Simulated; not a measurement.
# How fast states decay through Cd2I2BrF

Aim: relax a made-up compound, Cd2I2BrF, and see how good a tunnel barrier it would be. It is built by putting F for part of the Br in the CdIBr structure of space group R3m, with the volume rescaled by atomic radii. The parent structure comes from the Materials Project.

Calculated with an electronic-structure code; PBE DFT, plane waves, PAW files, in the first sound run; inputs show where later runs differ.

Most raw output is cut from this account.

The structure was built from a prototype and need not be the compound's stable phase.

## Step 1: The starting structure

Symmetry: R3m, No. 160, trigonal system. The conventional cell has a = 4.013 Å, b = 4.013 Å, c = 39.041 Å, α = 90.00°, β = 90.00°, γ = 120.00°. Nearest to Cd lie 3 F at 2.74 Å and 3 I at 2.86 Å. Cd has 3 Br at 2.73 Å and 3 I at 2.86 Å nearest. Nearest to I lie 3 Cd at 2.86 Å. Nearest to Br lie 3 Cd at 2.73 Å. Nearest to F lie 3 Cd at 2.74 Å. It derives from CdIBr. F for part of the Br in the CdIBr structure of space group R3m. Farther neighbours and most contacts between anions are not listed.

## Step 2: Relaxing the new crystal

The substituted atoms don't fit the parent's cell, so cell and atoms relax together. A small smearing keeps the run stable in case the gap closes on the way.

input.yaml

```yaml
crystal:
  lattice:
    - [2.0063583629, 1.1583715409, 13.0135282979]
    - [-2.0063583629, 1.1583715409, 13.0135282979]
    - [0.0, -2.3167430818, 13.0135282979]
  atoms:
    - { symbol: Cd, position: [0.71197088, 0.71197088, 0.71197088] }
    - { symbol: Cd, position: [0.21185193, 0.21185193, 0.21185193] }
    - { symbol: I, position: [0.00233089, 0.00233089, 0.00233089] }
    - { symbol: I, position: [0.83550779, 0.83550779, 0.83550779] }
    - { symbol: Br, position: [0.58240135, 0.58240135, 0.58240135] }
    - { symbol: F, position: [0.41593715, 0.41593715, 0.41593715] }
kpoints:
  mp_grid: { grid: [6, 6, 6] }
scf:
  occupations: { method: gaussian, width: 0.03 }
hamiltonian:
  xc: pbe
output:
  forces: true
  stress: true
relax:
  f_tol: 0.02
  max_steps: 60
  cell: {}
```

Launch:

```
> dft run input.yaml --threads 2 --pin off --max-ram 4096MiB --backend cpu --events-out ev --progress --plain --runs-dir out
```

Run time: 94 s. Hardware: 2 threads of Arm Neoverse V2, shared host; peak memory 0.58 GiB; 3.1 min of CPU time.

Step by step:

```csv
step,energy less that of the first step (eV),largest force component (eV/Å),pressure (GPa),volume (Å³)
1,0.0000,1.8252,2.41,181.47
2,-0.5853,0.7768,0.26,184.99
3,-0.6750,0.5633,-0.06,184.16
4,-0.7515,0.1277,-0.03,188.96
5,-0.7584,0.0672,-0.07,188.24
6,-0.7726,0.0604,0.03,185.93
7,-0.7735,0.0428,0.01,186.55
8,-0.7732,0.0440,-0.03,187.34
9,-0.7738,0.0044,-0.01,186.95
10*,-0.7781,0.0044,0.02,186.95
```

Relaxation steps marked * repeat the geometry before them on a plane-wave basis chosen anew for their cell, so energy and pressure can jump there.

Forces are held to the 6 operations that the run works with; a distortion that breaks them can't arise in this run.

```csv
"conventional cell, symmetrised",before,after,change
a (Å),4.013,4.116,+2.6 %
b (Å),4.013,4.116,+2.6 %
c (Å),39.041,38.225,-2.1 %
volume (Å³/atom),30.24,31.16,+3.0 %
```

The atoms that moved most (Å, as changes of fractional coordinates times the final cell):

```csv
atom,dx,dy,dz,length
Cd1,0.000,0.000,0.685,0.685
I4,0.000,0.000,-0.568,0.568
I3,0.000,0.000,0.567,0.567
Cd2,0.000,0.000,-0.412,0.412
Br5,0.000,0.000,-0.293,0.293
F6,0.000,0.000,0.021,0.021
```

This step gave:

```
free energy  : -35129.2714 eV
Fermi energy : 6.095 eV
pressure     : 0.02218 GPa
```

The largest force component on a free atom ends at 0.0044 eV/Å.

## Step 3: The bulk crystal and its band edges

The energy window and the wavevectors of the next steps follow from the band edges, so these are searched first, off the mesh as well.

input.yaml

```yaml
crystal:
  lattice:
    - [2.0580559917, 1.1882191808, 12.7415831446]
    - [-2.0580559917, 1.1882191808, 12.7415831446]
    - [0.0, -2.3764383616, 12.7415831446]
  atoms:
    - { symbol: Cd, position: [0.7298899366, 0.7298899366, 0.7298899366] }
    - { symbol: Cd, position: [0.2010819586, 0.2010819586, 0.2010819586] }
    - { symbol: I, position: [0.0171638637, 0.0171638637, 0.0171638637] }
    - { symbol: I, position: [0.8206540019, 0.8206540019, 0.8206540019] }
    - { symbol: Br, position: [0.5747325743, 0.5747325743, 0.5747325743] }
    - { symbol: F, position: [0.416477655, 0.416477655, 0.416477655] }
kpoints:
  mp_grid: { grid: [8, 8, 8] }
  band_path: { path: [VBM, CBM], npoints: 30 }
scf:
  occupations: { method: fixed }
hamiltonian:
  xc: pbe
output:
  eigenvalues: true
  write_potential: true
  write_density: true
  volumetric_format: npy
  elf: true
```

Run time: 59 s. Hardware: 2 threads; peak memory 0.71 GiB.

Numbers from this step:

| Item | Value |
| --- | --- |
| free energy | -35129.2734 eV |
| Fermi energy | 5.464 eV |
| gap on the k-mesh | 1.258 eV |
| gap on path | 1.258 eV, by band count; negative where bands overlap |
| direct gap on path | 1.258 eV |
| edge places on path | 0, 0.2466 1/A along the path |

Electronic bands along the path, in eV, zero at the Fermi level (highest filled level under fixed occupations); v1 is the highest filled band, c1 the lowest empty one:

```csv
point,v4,v3,v2,v1,c1,c2,c3,c4
VBM,-0.74,-0.74,0.00,0.00,1.65,2.38,4.02,5.14
halfway,-0.74,-0.74,0.00,0.00,1.43,2.60,4.01,5.12
CBM,-0.74,-0.74,0.00,0.00,1.26,2.77,4.00,5.09
```

Electrostatic potential energy in the ac plane of the conventional cell at fractional y = 0.000, with atoms of Cd and I and Br and F within 0.2 Å of it. With pseudopotentials it is smooth inside the atoms' cores, unlike the true potential.

Ten even steps from '_' (-19 eV) to '@' (11 eV), each cell a mean:
```
##++--==##@@@@@@@@%%**--==**
%%%%@@@@%%%%%%%%%%%%@@@@@@%%
@@@@@@@@@@@@@@@@@@@@@@@@@@@@
@@@@@@@@%%%%####%%%%@@@@@@@@
....--++##%%%%%%%%%%##==::..
++++**%%%%%%%%%%%%%%%%##**++
@@@@@@@@@@@@@@@@@@@@@@@@@@@@
@@@@@@@@@@@@@@@@@@@@@@@@@@@@
@@@@@@@@@@%%####%%%%@@@@@@@@
++++%%@@@@%%####%%%%@@@@**++
**##@@@@@@@@@@@@@@@@@@@@%%**
@@@@@@@@%%%%######%%@@@@@@@@
@@@@@@@@%%%%######%%%%@@@@@@
....::**%%%%%%%%%%%%##==....
****##@@@@@@@@@@@@@@@@%%##**
@@@@@@@@@@@@@@@@@@@@@@@@@@@@
##%%%%%%%%%%####%%%%%%%%%%##
____::++%%@@@@@@@@%%##--..__
####%%@@@@@@@@@@@@@@@@%%%%##
##++--==##@@@@@@@@%%**----**
****##%%%%%%%%##%%%%%%####**
@@@@@@@@%%%%%%%%%%%%@@@@@@@@
@@@@@@@@@@@@@@@@@@@@@@@@@@@@
######%%@@@@@@@@@@@@@@%%####
```
Columns run along a (4.1 Å; values clipped at the 3rd and 97th percentile), rows up along c (38.2 Å), edges of the conventional cell, whose origin can differ from the input's. Atoms in or near the plane, at fractional coordinates: Cd at (0.00, 0.27), Cd at (0.00, 0.80), I at (0.00, 0.98), I at (0.00, 0.18), Br at (0.00, 0.43), F at (0.00, 0.58).

ELF in the ac plane of the conventional cell at fractional y = 0.000, with atoms of Cd and I and Br and F within 0.2 Å of it. It is the smooth field of the valence electrons, not physical close to the nuclei.

Ten even steps from '0' (0.00) to '9' (0.77), each cell a mean:
```
45788511378864
44321111111234
00000111110000
00147889886310
76422333322356
32224677753222
00012344432000
00013455542100
00146888875200
66521111111466
66421122111356
00147899985200
22122333322122
46996310158985
88764100035788
00013455542100
11246888875311
86421111111357
44321011012344
55788510379865
55543211124555
00024666653100
00012345431000
77765200136777
```
Columns run along a (4.1 Å), rows up along c (38.2 Å), edges of the conventional cell, whose origin can differ from the input's. Atoms in or near the plane, at fractional coordinates: Cd at (0.00, 0.27), Cd at (0.00, 0.80), I at (0.00, 0.98), I at (0.00, 0.18), Br at (0.00, 0.43), F at (0.00, 0.58).

Valence density in the ac plane of the conventional cell at fractional y = 0.000, with atoms of Cd and I and Br and F within 0.2 Å of it. It is the smooth field of the valence electrons, not physical close to the nuclei.

Values in e/Å³, 24 rows by 14 columns, each cell a mean:
```
10  6  2  1  0  0  0  0  0  0  0  1  3  8
 0  0  0  0  0  0  0  0  0  0  0  0  0  0
 0  0  0  0  0  0  0  0  0  0  0  0  0  0
 0  0  0  0  0  0  0  0  0  0  0  0  0  0
12  7  2  1  0  0  0  0  0  0  0  1  4 10
 2  1  0  0  0  0  0  0  0  0  0  0  1  2
 0  0  0  0  0  0  0  0  0  0  0  0  0  0
 0  0  0  0  0  0  0  0  0  0  0  0  0  0
 0  0  0  0  0  0  0  0  0  0  0  0  0  0
 4  2  1  0  0  0  0  0  0  0  0  0  1  3
 3  1  0  0  0  0  0  0  0  0  0  0  1  2
 0  0  0  0  0  0  0  0  0  0  0  0  0  0
 0  0  0  0  0  0  0  0  0  0  0  0  0  0
 1  1  1  0  0  0  0  0  0  0  0  1  1  1
 0  0  0  0  0  0  0  0  0  0  0  0  0  0
 0  0  0  0  0  0  0  0  0  0  0  0  0  0
 0  0  0  0  0  0  0  0  0  0  0  0  0  0
13  8  3  1  0  0  0  0  0  0  0  1  5 11
 0  0  0  0  0  0  0  0  0  0  0  0  0  0
10  6  2  1  0  0  0  0  0  0  0  1  3  8
 1  0  0  0  0  0  0  0  0  0  0  0  0  1
 0  0  0  0  0  0  0  0  0  0  0  0  0  0
 0  0  0  0  0  0  0  0  0  0  0  0  0  0
 1  0  0  0  0  0  0  0  0  0  0  0  0  0
```
Columns run along a (4.1 Å), rows up along c (38.2 Å), edges of the conventional cell, whose origin can differ from the input's. Atoms in or near the plane, at fractional coordinates: Cd at (0.00, 0.27), Cd at (0.00, 0.80), I at (0.00, 0.98), I at (0.00, 0.18), Br at (0.00, 0.43), F at (0.00, 0.58).

The searched edges give 1.26 eV, as on the mesh.

## Step 4: Decaying states in the gap

This step: PBE DFT, plane waves, PAW files; complex bands by layer matching along the plane's normal.

The same crystal is laid in a cell whose first two vectors span the (001) plane (indices of the standard conventional cell, whose axes can be ordered otherwise than in the bulk input). At fixed energy and wavevector in the plane the solver finds all kz, real and complex. A few wavevectors are listed, (0, 0) and (0.5, 0) in units of the plane's reciprocal vectors; the slowest state needn't be among them.

input.yaml

```yaml
crystal:
  lattice:
    - [4.116111983, 0.0, 0.0]
    - [2.058055992, 3.564657542, 0.0]
    - [2.058055992, -1.188219181, 12.741583145]
  atoms:
    - { symbol: Cd, position: [0.4597798732, 0.2701100634, 0.8103301902] }
    - { symbol: Cd, position: [0.4021639172, 0.7989180414, 0.3967541242] }
    - { symbol: I, position: [0.0343277274, 0.9828361363, 0.9485084089] }
    - { symbol: I, position: [0.6413080038, 0.1793459981, 0.5380379943] }
    - { symbol: Br, position: [0.1494651486, 0.4252674257, 0.2758022771] }
    - { symbol: F, position: [0.83295531, 0.583522345, 0.750567035] }
kpoints:
  mp_grid: { grid: [6, 6, 6] }
scf:
  occupations: { method: fixed }
hamiltonian:
  xc: pbe
output:
  eigenvalues: true
  transmission:
    leads: [[0, 0]]
    kpoints: [[0.0, 0.0], [0.5, 0.0]]
    e_range: [-1.0, 2.26]
    de: 0.05
```

It took 28 s on 2 threads; peak memory 0.54 GiB.

This step gave:

```
free energy                                               : -35129.2715 eV
Fermi energy                                              : 5.465 eV
gap on the k-mesh                                         : 1.257 eV
level to which the leads are filled                       : 0.6285 eV from the Fermi level
decay constant at the filling level, zone centre          : 0.1873 Å⁻¹
decay constant at the filling level, slowest listed point : 0.1873 Å⁻¹
```

K parallel (0, 0); values up to 1.41441 1/Å, a degenerate pair printed once or twice; energies at which all values exceed this have no row. Im kz of the slowest decaying states against energy, zero at the highest filled level on the SCF mesh:

```csv
energy (eV),decay 1 (Å⁻¹),decay 2 (Å⁻¹),decay 3 (Å⁻¹),decay 4 (Å⁻¹)
-1.000,0.188,0.701,1.11,-
-0.800,0.209,0.566,1.10,1.41
-0.600,0.221,0.617,1.10,1.39
-0.400,0.228,0.651,1.09,1.37
-0.200,0.230,0.630,1.08,1.36
0.000,0.0524,0.227,1.07,1.34
0.200,0.220,0.663,1.06,1.33
0.400,0.209,0.726,1.04,1.31
0.600,0.193,0.763,1.03,1.30
0.800,0.169,0.788,1.02,1.28
1.000,0.133,0.806,1.00,1.27
1.200,0.0662,0.819,0.990,1.25
1.400,0.829,0.974,1.23,-
1.600,0.835,0.959,1.22,-
1.800,0.0704,0.839,0.942,1.20
2.000,0.0854,0.841,0.925,1.19
2.200,0.0739,0.841,0.907,1.17
```

K parallel (0.5, 0); values up to 1.41441 1/Å, a degenerate pair printed once or twice; energies at which all values exceed this have no row. Table of Im kz of the slowest decaying states by energy, zero at the highest filled level on the SCF mesh:

```csv
energy (eV),decay 1 (Å⁻¹),decay 2 (Å⁻¹),decay 3 (Å⁻¹),decay 4 (Å⁻¹)
-1.00,0.197,0.322,0.441,1.30
-0.85,0.340,0.464,1.28,-
-0.75,0.366,0.461,1.27,-
-0.60,0.397,0.405,1.25,-
-0.50,0.334,0.414,1.24,-
-0.35,0.438,0.510,1.22,-
-0.20,0.461,0.578,1.21,-
-0.10,0.451,0.509,0.610,1.22
0.00,0.442,0.568,0.638,1.27
0.05,0.440,0.609,0.650,1.34
0.15,0.436,0.673,0.769,0.969
0.30,0.431,0.576,0.704,1.09
0.45,0.425,0.529,0.731,1.08
0.55,0.421,0.509,0.749,1.07
0.70,0.414,0.486,0.774,1.06
0.80,0.408,0.472,0.790,1.05
0.95,0.398,0.453,0.816,1.03
1.10,0.385,0.435,0.845,1.01
1.20,0.375,0.423,0.866,1.00
1.35,0.356,0.403,0.907,0.984
1.45,0.340,0.389,0.947,0.972
1.60,0.306,0.366,0.953,1.14
1.75,0.241,0.336,0.934,0.973
1.85,0.304,0.921,0.930,-
2.00,0.283,0.893,0.901,-
2.10,0.293,0.875,0.888,-
2.25,0.292,0.854,0.867,-
```

At +0.65 eV, the grid energy nearest the filling level (the middle of the gap on the SCF mesh), the slowest state at the listed wavevectors decays with κ = 0.187 Å⁻¹, its amplitude falling by e over 5.3 Å. Through 1 nm of this crystal that state's transmission falls by exp(−2 × 0.187 Å⁻¹ × 10 Å) = 0.024.

## Step 5: Decay over the two-dimensional zone

The listed points could miss the slowest state, so one energy near mid-gap is solved on a mesh of 12×12.

Changes to input.yaml since step 4:

```diff
@@ -20,6 +20,2 @@
   eigenvalues: true
-  transmission:
-    leads: [[0, 0]]
-    kpoints: [[0.0, 0.0], [0.5, 0.0]]
-    e_range: [-1.0, 2.26]
-    de: 0.05
+  transmission: { leads: [[0, 0]], kmesh: [12, 12], e_range: [0.63, 0.64], de: 0.05 }
```

It took 22 s on 2 threads; peak memory 0.59 GiB.

Numbers from this step:

* least decay constant on the mesh: 0.1895 Å⁻¹

Slowest decay constant (1/Å; 0 where a channel is open) over k1 and k2. At 0.6300 eV from the Fermi level.

Ten even steps from '_' (0.190) to '@' (0.544):
```
##%%@@@@%%##############
%%@@@@@@%%####%%@@%%####
%%@@@@%%##%%**====**%%##
%%%%%%##@@==--::--==@@##
######%%==::....::==%%##
**####**--..__..--**####
####%%==::....::==%%####
%%##@@==--::--==@@##%%%%
%%##%%**====**%%##%%@@@@
%%####%%@@%%####%%@@@@@@
################%%@@@@%%
**##%%%%%%##**##%%%%%%##
```
Columns: k1 (b1) from -0.5 to 0.417; rows upwards: k2 (b2) from -0.5 to 0.417.

The least value on the mesh is 0.190 Å⁻¹ at +0.63 eV. At that energy the listed points give about 0.189 Å⁻¹ by interpolation, so the mesh holds no clearly slower state.

## Step 6: Band edges at another level, cutoff 1320 eV

This step: PBE DFT, plane waves, norm-conserving files.

The edges again with norm-conserving files, at the same atoms. Against that run the cutoff is 1320 eV against 420.

input.yaml

```yaml
crystal:
  lattice:
    - [2.0580559917, 1.1882191808, 12.7415831446]
    - [-2.0580559917, 1.1882191808, 12.7415831446]
    - [0.0, -2.3764383616, 12.7415831446]
  atoms:
    - { symbol: Cd, position: [0.7298899366, 0.7298899366, 0.7298899366] }
    - { symbol: Cd, position: [0.2010819586, 0.2010819586, 0.2010819586] }
    - { symbol: I, position: [0.0171638637, 0.0171638637, 0.0171638637] }
    - { symbol: I, position: [0.8206540019, 0.8206540019, 0.8206540019] }
    - { symbol: Br, position: [0.5747325743, 0.5747325743, 0.5747325743] }
    - { symbol: F, position: [0.416477655, 0.416477655, 0.416477655] }
kpoints:
  mp_grid: { grid: [8, 8, 8] }
  band_path: { path: [VBM, CBM], npoints: 30 }
scf:
  occupations: { method: fixed }
hamiltonian:
  xc: pbe
  pseudopotentials: { kind: nc }
output:
  eigenvalues: true
```

It took 5 min on 2 threads; peak memory 1.8 GiB.

This step gave:

| Quantity | Value |
| --- | --- |
| free energy | -11457.7509 eV |
| Fermi energy | 4.636 eV |
| gap on the k-mesh | 1.258 eV |

Electronic bands along the path, in eV, zero at the Fermi level (highest filled level under fixed occupations); v1 is the highest filled band, c1 the lowest empty one:

```csv
point,v4,v3,v2,v1,c1,c2,c3,c4
VBM,-0.74,-0.74,0.00,0.00,1.65,2.38,4.02,5.14
halfway,-0.74,-0.74,0.00,0.00,1.43,2.60,4.01,5.12
CBM,-0.74,-0.74,0.00,0.00,1.26,2.77,4.00,5.09
```

The searched edges give 1.26 eV, as on the mesh.

## Step 7: Complex bands at another level, cutoff 1320 eV

This step: PBE DFT, plane waves, norm-conserving files; complex bands by layer matching along the plane's normal.

The complex bands at that level, over its own gap, at (0, 0) and (0.5, 0).

input.yaml

```yaml
crystal:
  lattice:
    - [4.116111983, 0.0, 0.0]
    - [2.058055992, 3.564657542, 0.0]
    - [2.058055992, -1.188219181, 12.741583145]
  atoms:
    - { symbol: Cd, position: [0.4597798732, 0.2701100634, 0.8103301902] }
    - { symbol: Cd, position: [0.4021639172, 0.7989180414, 0.3967541242] }
    - { symbol: I, position: [0.0343277274, 0.9828361363, 0.9485084089] }
    - { symbol: I, position: [0.6413080038, 0.1793459981, 0.5380379943] }
    - { symbol: Br, position: [0.1494651486, 0.4252674257, 0.2758022771] }
    - { symbol: F, position: [0.83295531, 0.583522345, 0.750567035] }
kpoints:
  mp_grid: { grid: [6, 6, 6] }
scf:
  occupations: { method: fixed }
hamiltonian:
  xc: pbe
  pseudopotentials: { kind: nc }
output:
  eigenvalues: true
  transmission:
    leads: [[0, 0]]
    kpoints: [[0.0, 0.0], [0.5, 0.0]]
    e_range: [-1.0, 2.26]
    de: 0.05
```

Elapsed: 7.6 min, on 2 threads; peak memory 2.8 GiB; 13 min of CPU time.

This step gave:

| Quantity | Value |
| --- | --- |
| free energy | -11457.7490 eV |
| Fermi energy | 4.638 eV |
| gap on the k-mesh | 1.257 eV |
| level to which the leads are filled | 0.6283 eV from the Fermi level |
| decay constant at the filling level, zone centre | 0.1872 Å⁻¹ |
| decay constant at the filling level, slowest listed point | 0.1871 Å⁻¹ |

(Part 1 of 2 ends here.)

[Logs are printed without paths, hosts, clocks, repeated set-up lines and the standing remarks that a program may print on its own settings, such as how far it seeks lower states.]

[Hosts, paths, dates, database ids (printed as entryN), source tags and the programs' standing remarks are cut or masked in the printed files.]
